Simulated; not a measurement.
# Ba8Pb3Si5 (Si on 62 % of the Pb sites, one arrangement): spectral function in the small cell's zone, part 2 of 3

Wanted: the spectral function A(k,E) of Ba8Pb3Si5 (Si on 62 % of the Pb sites, one arrangement) along the parent's path.

DFT, PBEsol, plane-wave PAW, default files, scalar-relativistic (the session's first sound run).

So far: Set-up; Relaxing the atoms.

The structure was built from a prototype and need not be the compound's stable phase.

## (3) Unfolding onto the small cell

The supercell folds the bands of 4 small cells together. Projecting each state on the small cell's wave vectors undoes that and gives the initial-state part of what angle-resolved photoemission maps, without matrix elements.

Contents of input.yaml:

```yaml
crystal:
  lattice:
    - [-2.5814938482, 6.1256033768, -4.417381095]
    - [-2.5814938482, 6.1256033768, 4.417381095]
    - [7.7444815445, 6.1256033768, 0.0]
  atoms:
    - { symbol: Pb, position: [0.0696946382, 0.7975762506, 0.2839223383] }
    - { symbol: Pb, position: [0.2996827684, 0.0524610515, 0.791914329] }
    - { symbol: Si, position: [0.5289047304, 0.3072486141, 0.2825743868] }
    - { symbol: Si, position: [0.7946863682, 0.5418005102, 0.7732399621] }
    - { symbol: Si, position: [0.2160245436, 0.4388564778, 0.2199283769] }
    - { symbol: Si, position: [0.4732160817, 0.688661481, 0.715288355] }
    - { symbol: Pb, position: [0.6803873566, 0.9511096196, 0.2108421898] }
    - { symbol: Si, position: [0.9351693846, 0.2201822669, 0.7203472382] }
    - { symbol: Ba, position: [0.2651997318, 0.031128878, 0.4417470311] }
    - { symbol: Ba, position: [0.5222624762, 0.2870618037, 0.9279675845] }
    - { symbol: Ba, position: [0.7712600931, 0.5116077554, 0.4367921119] }
    - { symbol: Ba, position: [0.0296689786, 0.7677124363, 0.9219446753] }
    - { symbol: Ba, position: [0.967120565, 0.2434387324, 0.0691141787] }
    - { symbol: Ba, position: [0.2298289305, 0.4765928264, 0.5708018118] }
    - { symbol: Ba, position: [0.489910217, 0.7076562149, 0.0617647255] }
    - { symbol: Ba, position: [0.7269831362, 0.9769050811, 0.5718107051] }
kpoints:
  mp_grid: { grid: [4, 4, 4] }
scf:
  occupations: { method: fermi_dirac, width: 0.05 }
  n_extra_bands: 28
hamiltonian:
  xc: pbesol
  pseudopotentials: { kind: paw }
output:
  forces: true
  stress: true
  efg: { contact_densities: true }
  dos:
    projected: true
    de: 0.05
    e_range: [-30, 12]
    method: { smearing: { sigma: 0.1, scheme: gaussian } }
  eigenstates:
    kpoints:
      - [0.0, 0.0, 0.0]
      - [0.08333333, 0.08333333, 0.08333333]
      - [0.16666667, 0.16666667, 0.16666667]
      - [0.25, 0.25, 0.25]
      - [0.33333333, 0.33333333, 0.33333333]
      - [0.41666667, 0.41666667, 0.41666667]
      # [... 34 more points ...]
      - [-0.03426667, -0.03426667, -0.3972]
      - [0.0, 0.0, 0.5]
    e_range: [-9.0, 4.0]
    unfold: { supercell_matrix: [[-1, 0, -1], [-1, 0, 1], [1, 2, 0]] }
```

Command:

```sh
dft run input.yaml --threads 8 --pin off --max-ram 12288MiB --backend cpu --events-out ev --progress --plain --runs-dir out
```

Numbers of over 12 decimals in the logs are rounded to 6 here.

The program printed:

```text
[...]
Ba, Pb: output.efg is read without spin–orbit coupling, which moves field gradients at and beside such atoms by some per cent and up to a factor of two; PAW files take it under magnetization.noncollinear and magnetization.spin_orbit
[...]
Crystal: 16 atoms, lattice volume = 558.824 Å³
Basis set: ecut = 420 eV, 10937 PW (Γ), exchange–correlation on 108×108×144 points (8 copies of the dense FFT grid, shifted against one another)
Bands: 99, of which v1, the nominal top of the filled ones, is band 71 counted from 1 (70 counted from 0)
Symmetry: 1 space group operations
[...]
k-points: 36 of 64 (time reversal used)
[...]
SCF iter   1: F=—  HF=-85281.134750 eV  |F-HF|=—  |Δ(HF+E_count)|=         —  Δρ=2.51e-3  dr2=8.88e-2  ethr=1.77e-3  ⟨swp⟩=10.2  Hψ=20878  notcnv=0  defer=257
[...]
SCF iter   8: F=-85281.109402 eV  HF=-85281.109402 eV  |F-HF|=3.20e-10  |Δ(HF+E_count)|=   1.01e-8  Δρ=1.12e-6  dr2=1.44e-8  ethr=7.04e-11  ⟨swp⟩=14.8  Hψ=21043  notcnv=0
SCF 1 converged in 8 iterations: F = -85281.109402 eV  dr2 = 1.44e-8
[...]
NSCF: frozen V_eff on 42 k-points
SCF converged after 8 iterations
Free energy (F): -85281.109402 eV
[...]
Internal energy: -85281.064589 eV  (E = F + TS)
E sigma→0 (E₀):  -85281.086996 eV
Entropy (-TS):   -0.044813 eV (-2.801 meV/atom)
Fermi energy:    8.333062 eV
[...]
--- Forces (eV/Å), atoms counted from 1 ---
  atom   1  Pb    -0.01976702     0.00800287     0.03035486
  atom   2  Pb     0.02119669     0.01587688     0.01155270
  atom   3  Si     0.00470585     0.00383945     0.02831930
  atom   4  Si    -0.00577405     0.00518566    -0.00220295
  atom   5  Si     0.00931817    -0.01508481    -0.02190431
  atom   6  Si    -0.01930557     0.00157747    -0.03789713
  atom   7  Pb     0.00593117    -0.01234090    -0.03924033
  atom   8  Si    -0.00683722    -0.00239402     0.02843688
  atom   9  Ba    -0.00451077     0.00994122    -0.00404263
  atom  10  Ba     0.01004761     0.00475615    -0.00225245
  atom  11  Ba    -0.00639814    -0.00754099     0.00951716
  atom  12  Ba     0.00671699     0.01342394     0.00973104
  atom  13  Ba     0.00745852     0.00522414    -0.01715149
  atom  14  Ba    -0.00821625    -0.01037917    -0.00518320
  atom  15  Ba     0.00596380    -0.00255127     0.00929779
  atom  16  Ba    -0.00053305    -0.01756069     0.00266269
  max |Σ_I F_I| component: 2.41e-5 eV/Å
--- Stress (GPa, compression-positive) ---
       -0.993395       0.002093      -0.048058
        0.002093      -0.750846       0.066627
       -0.048058       0.066627      -0.852145
  P = ⅓ Tr σ = -0.8655 GPa (-8.655 kbar)
--- PAW observables at the nuclei: V_zz in 10²¹ V/m², potentials from the cell's mean, atoms counted from 1 ---
  atom   1  Pb V_zz =   -36.442261   η = 0.6052   by run symmetry: allowed
            electrostatic potential = -17477.864258 V   contact ρ = 16511388.162425 e/Å³
  atom   2  Pb V_zz =   -43.765377   η = 0.7000   by run symmetry: allowed
            electrostatic potential = -17477.860110 V   contact ρ = 16511385.208868 e/Å³
  atom   3  Si V_zz =    +3.306648   η = 0.8917   by run symmetry: allowed
            electrostatic potential = -1361.687776 V   contact ρ = 12765.485693 e/Å³
  atom   4  Si V_zz =    +2.905791   η = 0.9411   by run symmetry: allowed
            electrostatic potential = -1361.699234 V   contact ρ = 12764.733495 e/Å³
  atom   5  Si V_zz =    +3.298878   η = 0.8526   by run symmetry: allowed
            electrostatic potential = -1361.672288 V   contact ρ = 12765.601076 e/Å³
  atom   6  Si V_zz =    -3.780912   η = 0.9980   by run symmetry: allowed
            electrostatic potential = -1361.685510 V   contact ρ = 12765.840475 e/Å³
  atom   7  Pb V_zz =   -39.189156   η = 0.6125   by run symmetry: allowed
            electrostatic potential = -17477.865597 V   contact ρ = 16511393.173519 e/Å³
  atom   8  Si V_zz =    +3.553694   η = 0.9609   by run symmetry: allowed
            electrostatic potential = -1361.676068 V   contact ρ = 12765.792310 e/Å³
  atom   9  Ba V_zz =    +3.665722   η = 0.2833   by run symmetry: allowed
            electrostatic potential = -9622.947138 V   contact ρ = 2062650.545620 e/Å³
  atom  10  Ba V_zz =    +6.518316   η = 0.3130   by run symmetry: allowed
            electrostatic potential = -9623.085085 V   contact ρ = 2062650.794332 e/Å³
  atom  11  Ba V_zz =    +3.167855   η = 0.6846   by run symmetry: allowed
            electrostatic potential = -9622.871540 V   contact ρ = 2062649.968770 e/Å³
  atom  12  Ba V_zz =    +2.379614   η = 0.5901   by run symmetry: allowed
            electrostatic potential = -9622.636319 V   contact ρ = 2062650.305741 e/Å³
  atom  13  Ba V_zz =    -1.844724   η = 0.9552   by run symmetry: allowed
            electrostatic potential = -9622.754999 V   contact ρ = 2062649.838915 e/Å³
  atom  14  Ba V_zz =    +3.535400   η = 0.4397   by run symmetry: allowed
            electrostatic potential = -9622.895248 V   contact ρ = 2062651.140319 e/Å³
  atom  15  Ba V_zz =    +4.702683   η = 0.3632   by run symmetry: allowed
            electrostatic potential = -9623.027041 V   contact ρ = 2062650.368153 e/Å³
  atom  16  Ba V_zz =    +2.318763   η = 0.9638   by run symmetry: allowed
            electrostatic potential = -9622.785109 V   contact ρ = 2062651.041537 e/Å³
--- Band table (eV; the first three rows and the last of 36) ---
  k-point 0: bands = [... 67 lower, 7.4829, 7.5247, 7.5574, 7.9263, 8.8176, 8.8296, 8.8976, 8.9321, ... 24 higher]
  k-point 1: bands = [... 67 lower, 7.4788, 7.5608, 7.6344, 7.9503, 8.6851, 8.8210, 8.8560, 8.9843, ... 24 higher]
  k-point 2: bands = [... 67 lower, 7.6441, 7.6929, 7.7295, 7.8361, 8.4393, 8.7306, 8.8696, 8.8857, ... 24 higher]
  k-point 35: bands = [... 67 lower, 7.3167, 7.3671, 7.4483, 7.7972, 8.2788, 8.5636, 8.5992, 8.6083, ... 24 higher]
```

The job ended after 2.9 min (8 threads of Arm Neoverse N1, shared host; peak memory 4.2 GiB; 23 min of CPU time).

Numbers from this step:

```
pressure                                       : -0.8655 GPa
zero of energy                                 : Fermi level
share of occupied states in no projected shell : 0.0251 of the occupied states in the window
DOS at the Fermi level                         : 5.192 states/eV/cell
```

A(k,E), total over k along the path and E. Zero: Fermi level.

Ten even steps from '0' (0.04 eV⁻¹) to '9' (6.42 eV⁻¹), each cell a mean:
```
972143211222358543100001310110
136645334323332211243213330021
322333543365543423201231122015
333430013433323231000000002333
342011012221023221000001223564
002102221111110231233444322101
111123310001211112211000000000
111332122223321002100123333321
344433323321133222334421111123
322222321211113321232333110000
000000122100210110122211334333
000000000122000001100000000111
000000000000000000000000000000
000000000000000000000000000000
000000000110000000000000000000
111001111011111110000000000000
000000000000000000000000000000
000000000000000000000000000000
000000000000000000100000000111
000000000000000000011111111111
000000000000000000122222222111
000000000000000001100000000000
```
Columns: k along the path (Å⁻¹) from 0 to 3.66 (not evenly spaced); rows upwards: E (eV) from -8.7 to 3.36.

Peaks of A(k,E) at the labelled points: for each region the eleven nearest the zero at most, each over 6 % of that point's highest, and the highest may be left out; weight and spread sum the levels within three half widths or 0.3 eV, so near peaks share levels. Peaks of the spectral function, the first 40 of 69 rows:

| point | weight on | E (eV) | A (1/eV) | weight near the peak | rms spread of levels (eV) |
| --- | --- | --- | --- | --- | --- |
| Γ | total | -5.38 | 2.373 | 0.737 | 0 |
| Γ | total | -1.56 | 4.377 | 2.473 | 0.156 |
| Γ | total | -1.3 | 2.886 | 1.639 | 0.127 |
| Γ | total | -0.82 | 1.242 | 0.414 | 0.088 |
| Γ | total | -0.4 | 2.631 | 0.771 | 0 |
| Γ | total | 0.98 | 3.59 | 1.873 | 0.134 |
| Γ | total | 1.24 | 3.666 | 1.97 | 0.139 |
| Γ | total | 1.7 | 3.134 | 1.128 | 0.091 |
| Γ | total | 2.12 | 3.05 | 1.158 | 0.115 |
| Γ | total | 3.2 | 9.005 | 5.002 | 0.141 |
| Y | total | -2.12 | 0.946 | 0.359 | 0.128 |
| Y | total | -1.6 | 2.867 | 1.452 | 0.149 |
| Y | total | -1.38 | 2.541 | 1.479 | 0.161 |
| Y | total | -1.02 | 4.31 | 1.369 | 0.045 |
| Y | total | -0.54 | 3.231 | 0.892 | 0 |
| Y | total | -0.06 | 3.2 | 0.946 | 0.043 |
| Y | total | 1.6 | 4.983 | 2.831 | 0.139 |
| Y | total | 1.8 | 4.014 | 2.669 | 0.128 |
| Y | total | 2.48 | 3.073 | 2.08 | 0.144 |
| Y | total | 2.74 | 4.234 | 2.79 | 0.197 |
| Y | total | 3 | 3.59 | 1.815 | 0.133 |
| C_0 | total | -2.6 | 3.062 | 1.038 | 0.085 |
| C_0 | total | -1.9 | 2.41 | 0.807 | 0.098 |
| C_0 | total | -1.1 | 3.843 | 2.121 | 0.134 |
| C_0 | total | -1 | 3.842 | 2.052 | 0.12 |
| C_0 | total | 0.44 | 1.719 | 1.012 | 0.144 |
| C_0 | total | 0.68 | 2.149 | 0.982 | 0.125 |
| C_0 | total | 1.12 | 3.242 | 0.906 | 0.042 |
| C_0 | total | 1.48 | 3.471 | 0.971 | 0.022 |
| C_0 | total | 1.9 | 3.12 | 0.974 | 0.103 |
| C_0 | total | 2.48 | 4.36 | 2.009 | 0.099 |
| SIGMA_0 | total | -2.6 | 3.062 | 1.038 | 0.085 |
| SIGMA_0 | total | -1.9 | 2.41 | 0.807 | 0.098 |
| SIGMA_0 | total | -1.1 | 3.843 | 2.121 | 0.134 |
| SIGMA_0 | total | -1 | 3.842 | 2.052 | 0.12 |
| SIGMA_0 | total | 0.44 | 1.719 | 1.012 | 0.144 |
| SIGMA_0 | total | 0.68 | 2.149 | 0.982 | 0.125 |
| SIGMA_0 | total | 1.12 | 3.242 | 0.906 | 0.042 |
| SIGMA_0 | total | 1.48 | 3.471 | 0.971 | 0.022 |
| SIGMA_0 | total | 1.9 | 3.12 | 0.974 | 0.103 |

The DOS has structure finer than the step of the table below, so its rows give means over 2 eV, whole bins alone (the curve runs from -30.0 to 3.12 eV). Peaks (eV: height): total -28.1: 42.7, -16.5: 106, -13.3: 71.1, 2.6: 21.1; Si 3p -5.4: 1.25, -2.2: 8.16, -1.1: 8.62, 0.6: 2.38; Pb 6p -1.9: 3.31, -1.1: 5.10, -0.7: 4.31, 0.3: 2.21; Ba 5d* 0.6: 9.62, 2.6: 15.8; Si 3s -8.4: 3.20, -6.7: 2.46, -5.4: 6.01, -5.1: 3.71.

* holds the states left over by the projection beside any projected weight of its own. DOS against E, zero at the Fermi level; means over each step; 7 of 11 lines; values in states/eV/cell:

| E (eV) | total | Si 3p | Pb 6p | Ba 5d* | Si 3s | Ba 6s | Pb 6s |
| --- | --- | --- | --- | --- | --- | --- | --- |
| -28 | 8.00 | 0.0974 | 0.108 | 0 | 0.00251 | 0.126 | 0.00187 |
| -26 | 0 | 0 | 0 | 0 | 0 | 0 | 0 |
| -24 | 0 | 0 | 0 | 0 | 0 | 0 | 0 |
| -22 | 0 | 0 | 0 | 0 | 0 | 0 | 0 |
| -20 | 0 | 0 | 0 | 0 | 0 | 0 | 0 |
| -18 | 9.9e-4 | 0 | 0 | 0 | 0 | 0 | 0 |
| -16 | 15.0 | 0.0167 | 0.00597 | 0 | 0.00921 | 0.00584 | 0.00390 |
| -14 | 23.2 | 0.264 | 0.211 | 0 | 0.0917 | 0.175 | 0.0828 |
| -12 | 0.838 | 0.00252 | 0.00295 | 0 | 3.2e-4 | 0.00242 | 5.0e-4 |
| -10 | 1.05 | 0.0436 | 0.0265 | 0.00386 | 0.169 | 0.149 | 0.592 |
| -8 | 3.85 | 0.346 | 0.148 | 0.0280 | 1.52 | 0.215 | 1.38 |
| -6 | 2.79 | 0.392 | 0.217 | 0.0461 | 1.59 | 0.132 | 0.349 |
| -4 | 0.606 | 0.192 | 0.0979 | 0.0129 | 0.191 | 0.0786 | 0.0228 |
| -2 | 11.1 | 5.55 | 3.00 | 0.746 | 0.233 | 1.14 | 0.108 |
| 0 | 10.9 | 2.86 | 2.11 | 4.47 | 0.236 | 0.972 | 0.108 |
| 2 | 14.3 | 1.50 | 0.999 | 9.68 | 0.418 | 1.42 | 0.187 |

Sums over each group's atoms; a table of it gives point samples, which can step over narrow peaks. The DOS of the group by E, zero at the Fermi level; 7 of 9 lines; values in states/eV:

| E (eV) | Si: Si 3p | Pb: Pb 6p | Si: Si 3s | Ba: Ba 6s | Pb: Pb 6s | Ba: Ba 5p | Ba: Ba 6p |
| --- | --- | --- | --- | --- | --- | --- | --- |
| -28 | 0.351 | 0.369 | 0.00948 | 0.439 | 0.00671 | 0.00250 | 0 |
| -26 | 0 | 0 | 0 | 0 | 0 | 0 | 0 |
| -24 | 0 | 0 | 0 | 0 | 0 | 0 | 0 |
| -22 | 0 | 0 | 0 | 0 | 0 | 0 | 0 |
| -20 | 0 | 0 | 0 | 0 | 0 | 0 | 0 |
| -18 | 0 | 0 | 0 | 0 | 0 | 0 | 0 |
| -16 | 1.7e-4 | 8.0e-4 | 5.3e-5 | 1.4e-4 | 6.6e-4 | 9.6e-4 | 0 |
| -14 | 0.0644 | 0.0620 | 0.0606 | 0.0558 | 0.0815 | 4.86 | 0 |
| -12 | 0 | 0 | 0 | 0 | 0 | 0 | 0 |
| -10 | 0 | 0 | 0 | 0 | 0 | 0 | 0 |
| -8 | 0.465 | 0.126 | 1.63 | 0.185 | 1.53 | 0 | 0.189 |
| -6 | 0.0413 | 0.00998 | 0.145 | 0.00633 | 0.0541 | 0 | 0.00534 |
| -4 | 0 | 0 | 0 | 0 | 0 | 0 | 0 |
| -2 | 7.18 | 2.95 | 0.270 | 1.05 | 0.121 | 0 | 0.318 |
| 0 | 1.18 | 0.888 | 0.175 | 0.662 | 0.0952 | 0 | 0.0511 |
| 2 | 1.29 | 0.842 | 0.351 | 1.34 | 0.170 | 0 | 0.0352 |

Simulated valence spectra by photon energy, shown to 13 eV, since a deeper line would dwarf them at some energies; the 100 % can be that line's tail at the edge; this run's widths, added to any smearing of the DOS itself: Gaussian 0.1 eV, Lorentzian 0.05 eV. The intensity by binding energy, zero at the Fermi level; values in % of the maximum within 13 eV:

| binding energy (eV) | 21.2 eV | 150 eV | 900 eV | 1486.7 eV | 8047.8 eV |
| --- | --- | --- | --- | --- | --- |
| -1.0 | 0.389 | 0.315 | 0.113 | 0.0978 | 0.0898 |
| -0.5 | 0.865 | 0.590 | 0.209 | 0.175 | 0.154 |
| 0.0 | 24.6 | 9.15 | 4.61 | 3.66 | 2.45 |
| 0.5 | 78.9 | 45.4 | 15.1 | 12.2 | 10.7 |
| 1.0 | 98.2 | 82.5 | 21.5 | 17.3 | 17.5 |
| 1.5 | 54.4 | 44.6 | 11.8 | 9.91 | 11.4 |
| 2.0 | 51.9 | 73.6 | 14.5 | 11.1 | 11.1 |
| 2.5 | 42.3 | 64.7 | 13.0 | 10.2 | 11.2 |
| 3.0 | 11.8 | 16.8 | 3.51 | 2.84 | 3.35 |
| 3.5 | 0.724 | 1.06 | 0.285 | 0.243 | 0.250 |
| 4.0 | 0.355 | 0.637 | 0.215 | 0.188 | 0.175 |
| 4.5 | 0.402 | 1.07 | 0.377 | 0.319 | 0.266 |
| 5.0 | 10.1 | 38.2 | 12.3 | 9.79 | 7.03 |
| 5.5 | 9.26 | 29.7 | 10.1 | 8.21 | 6.43 |
| 6.0 | 0.645 | 2.21 | 0.813 | 0.691 | 0.634 |
| 6.5 | 4.53 | 17.5 | 5.96 | 4.89 | 4.20 |
| 7.0 | 9.11 | 27.4 | 10.3 | 8.88 | 9.72 |
| 7.5 | 3.36 | 11.0 | 4.14 | 3.55 | 3.67 |
| 8.0 | 8.81 | 26.2 | 10.5 | 9.33 | 11.7 |
| 8.5 | 6.77 | 21.7 | 8.67 | 7.58 | 8.59 |
| 9.0 | 11.4 | 23.9 | 12.2 | 11.7 | 18.7 |
| 9.5 | 2.34 | 4.92 | 2.74 | 2.67 | 4.21 |
| 10.0 | 0.145 | 0.628 | 0.477 | 0.478 | 0.515 |
| 10.5 | 0.0746 | 0.585 | 0.511 | 0.518 | 0.510 |
| 11.0 | 0.0501 | 0.705 | 0.663 | 0.674 | 0.647 |
| 11.5 | - | 1.00 | 0.979 | 0.994 | 0.954 |
| 12.0 | - | 1.74 | 1.73 | 1.75 | 1.70 |
| 12.5 | - | 4.55 | 4.53 | 4.56 | 4.49 |

Maxima picked by a test of local sharpness, so broad peaks and shoulders can be missing; peaks within 0.45 eV of a curve's cut are left out. Valence peaks, by row, the first 40 of 69 rows:

| photon energy (eV) | binding energy (eV) | height (% of the maximum within 13 eV) | main shell | its share (%) |
| --- | --- | --- | --- | --- |
| 21.2 | 9.2 | 11.96 | Pb 6s | 71.09 |
| 21.2 | 8.85 | 14.87 | Pb 6s | 65.66 |
| 21.2 | 8.3 | 12.76 | Pb 6s | 37.29 |
| 21.2 | 7.15 | 11.83 | Pb 6s | 40.66 |
| 21.2 | 6.65 | 8.441 | Si 3s | 32.75 |
| 21.2 | 6.25 | 4.397 | Si 3s | 30.81 |
| 21.2 | 5.35 | 20.81 | Pb 6p | 39.27 |
| 21.2 | 5.1 | 11.96 | Si 3s | 33.31 |
| 21.2 | 2.1 | 53.27 | Pb 6p | 50.06 |
| 21.2 | 1.85 | 56.17 | Pb 6p | 53.81 |
| 21.2 | 1.05 | 100 | Pb 6p | 46.09 |
| 21.2 | 0.6 | 91.94 | Ba 5d* | 51.72 |
| 21.2 | 0.1 | 39.43 | Ba 5d* | 76.86 |
| 150 | 28.1 | 435 | Ba 5s | 98.61 |
| 150 | 16.45 | 1150 | Pb 5d | 99.66 |
| 150 | 13.65 | 362.6 | Ba 5p | 95.71 |
| 150 | 13.3 | 471.7 | Ba 5p | 97.71 |
| 150 | 8.85 | 35.34 | Si 3s | 59.02 |
| 150 | 8.3 | 41.52 | Si 3s | 74.98 |
| 150 | 8.15 | 36.42 | Si 3s | 75.5 |
| 150 | 7.1 | 32.03 | Si 3s | 70.31 |
| 150 | 6.65 | 32.38 | Si 3s | 76.56 |
| 150 | 5.35 | 67.82 | Si 3s | 79.98 |
| 150 | 5.1 | 45.66 | Si 3s | 78.3 |
| 150 | 2.15 | 82.05 | Si 3p | 86.29 |
| 150 | 1.1 | 88.24 | Si 3p | 81.1 |
| 150 | 0.65 | 57.55 | Si 3p | 79.86 |
| 900 | 28.1 | 280.9 | Ba 5s | 99.41 |
| 900 | 16.45 | 1416 | Pb 5d | 99.81 |
| 900 | 13.65 | 354.9 | Ba 5p | 98.25 |
| 900 | 13.3 | 467.9 | Ba 5p | 98.93 |
| 900 | 9.2 | 11.71 | Pb 6s | 62.09 |
| 900 | 8.85 | 16.92 | Pb 6s | 49.34 |
| 900 | 8.3 | 16.21 | Si 3s | 64.42 |
| 900 | 7.1 | 12.44 | Si 3s | 60.72 |
| 900 | 6.65 | 10.99 | Si 3s | 75.68 |
| 900 | 5.35 | 22.87 | Si 3s | 79.57 |
| 900 | 5.1 | 14.65 | Si 3s | 81.87 |
| 900 | 2.15 | 15.72 | Si 3p | 45.31 |
| 900 | 1.1 | 22.42 | Si 3p | 32.1 |

The intensity has structure finer than the step of the table below, so its rows give means over 2 eV, whole bins alone (the curve runs from -30.0 to 1.43 eV). Peaks (eV: height): Si K-beta -2.1: 99.7; Si K-beta, E along x -0.9: 152; Si K-beta, E along y -2.3: 104, -1.1: 113; Si K-beta, E along z -6.9: 18.0, -2.3: 101; Si L2,3 -8.3: 62.9, -7.1: 43.0, -5.3: 98.8.

Shapes are the site's partial DOS without matrix elements, which overweights lines from ligand s bands. The intensity by emission energy less the core level's binding energy, zero at the Fermi level; means over each step; values in % of the unpolarised maximum:

| emission energy less the core level's binding energy (eV) | Si K-beta | Si K-beta, E along x | Si K-beta, E along y | Si K-beta, E along z | Si L2,3 |
| --- | --- | --- | --- | --- | --- |
| -28 | 1.50 | 2.05 | 1.31 | 1.13 | 0.0628 |
| -26 | 0.124 | 0.160 | 0.114 | 0.0993 | 0.00129 |
| -24 | 0.0734 | 0.0865 | 0.0713 | 0.0622 | 0.00154 |
| -22 | 0.0791 | 0.0897 | 0.0781 | 0.0695 | 0.00200 |
| -20 | 0.101 | 0.111 | 0.0997 | 0.0916 | 0.00277 |
| -18 | 0.176 | 0.173 | 0.174 | 0.180 | 0.00594 |
| -16 | 0.510 | 0.452 | 0.494 | 0.583 | 0.233 |
| -14 | 3.85 | 4.89 | 3.35 | 3.30 | 2.25 |
| -12 | 1.01 | 1.05 | 0.978 | 0.988 | 0.0505 |
| -10 | 1.54 | 0.473 | 2.07 | 2.08 | 4.76 |
| -8 | 6.03 | 0.733 | 4.63 | 12.7 | 36.6 |
| -6 | 7.11 | 1.53 | 7.69 | 12.1 | 38.6 |
| -4 | 10.8 | 7.27 | 13.9 | 11.3 | 5.76 |
| -2 | 83.6 | 98.2 | 87.7 | 65.0 | 5.67 |
| 0 | 34.8 | 67.2 | 30.1 | 6.98 | 1.75 |

The broadened DOS, unweighted empty DOS by E, zero at the Fermi level; read off at these points:

| E (eV) | broadened DOS, unweighted empty DOS (states/eV/cell) |
| --- | --- |
| -0.93 | 4.7e-5 |
| -0.82 | 3.6e-4 |
| -0.72 | 0.00222 |
| -0.53 | 0.0471 |
| -0.42 | 0.163 |
| -0.33 | 0.473 |
| -0.23 | 1.15 |
| -0.12 | 2.39 |
| -0.03 | 4.25 |
| 0.07 | 6.62 |
| 0.17 | 9.12 |
| 0.28 | 11.3 |
| 0.38 | 13.0 |
| 0.47 | 13.9 |
| 0.57 | 14.1 |
| 0.68 | 13.7 |
| 0.78 | 13.1 |
| 0.88 | 12.3 |
| 0.97 | 11.7 |
| 1.18 | 11.3 |
| 1.27 | 11.3 |
| 1.38 | 11.2 |
| 1.48 | 11.0 |
| 1.57 | 10.8 |
| 1.77 | 11.3 |
| 1.88 | 12.1 |
| 1.98 | 13.0 |
| 2.08 | 14.2 |
| 2.17 | 15.5 |
| 2.38 | 17.9 |
| 2.48 | 18.7 |
| 2.58 | 18.9 |

Recipe: projected DOS times atomic cross section and asymmetry factor (unpolarised light, 60° from the beam), occupied states only, Fermi edge at 77 K, a Lorentzian width of 0.05 eV growing by 0 eV per eV of binding energy, and a resolution of 0.1 eV. Curves are cut 10 eV under the photon energy, above any shell that the free atom's threshold puts out of reach, or at the lower edge of the window: 11.2 eV at 21.2 eV, 30 eV at 150 eV, 30 eV at 900 eV, 30 eV at 1486.7 eV and 30 eV at 8047.8 eV. A star in tables and legends marks shells that hold the states left over by the projection (2.5 % of the filled ones), a stand-in for orbitals that the files don't project on. Matrix elements of the solid and inelastic losses aren't modelled, nor non-dipole terms, which matter above 3 keV.

Share of each shell in the spectrum's area (%), by photon energy:

| shell | 21.2 eV | 150 eV | 900 eV | 1486.7 eV | 8047.8 eV |
| --- | --- | --- | --- | --- | --- |
| Pb 6s | 6.4 | 1.1 | 1.2 | 1.2 | 2.9 |
| Pb 6p | 42.3 | 1.2 | 1.2 | 1.4 | 2.8 |
| Pb 5d | 0.0 | 34.0 | 48.6 | 52.0 | 40.0 |
| Si 3s | 4.3 | 7.0 | 2.7 | 2.0 | 1.2 |
| Si 3p | 10.3 | 13.1 | 1.5 | 0.7 | 0.1 |
| Ba 5s | 0.0 | 15.0 | 11.3 | 10.8 | 19.0 |
| Ba 5p | 0.0 | 27.5 | 32.0 | 30.7 | 33.2 |
| Ba 5d* | 35.9 | 0.5 | 1.1 | 0.8 | 0.2 |

The largest force component on a free atom is 0.039 eV/Å, a little over the usual target of 0.03 eV/Å. At the Fermi level the DOS is 5.19 states/eV a cell.

[end of part 2 of 3]

[Logs are printed without paths, hosts, clocks, repeated set-up lines and the standing remarks that a program may print on its own settings, such as how far it seeks lower states.]

[Hosts, paths, dates, database ids (printed as entryN), source tags and the programs' standing remarks are cut or masked in the printed files.]

[Maps of the electrostatic potential energy from the program leave out the sawtooth potential of an applied field or a dipole correction, so their vacuum need not be flat; work functions include it.]
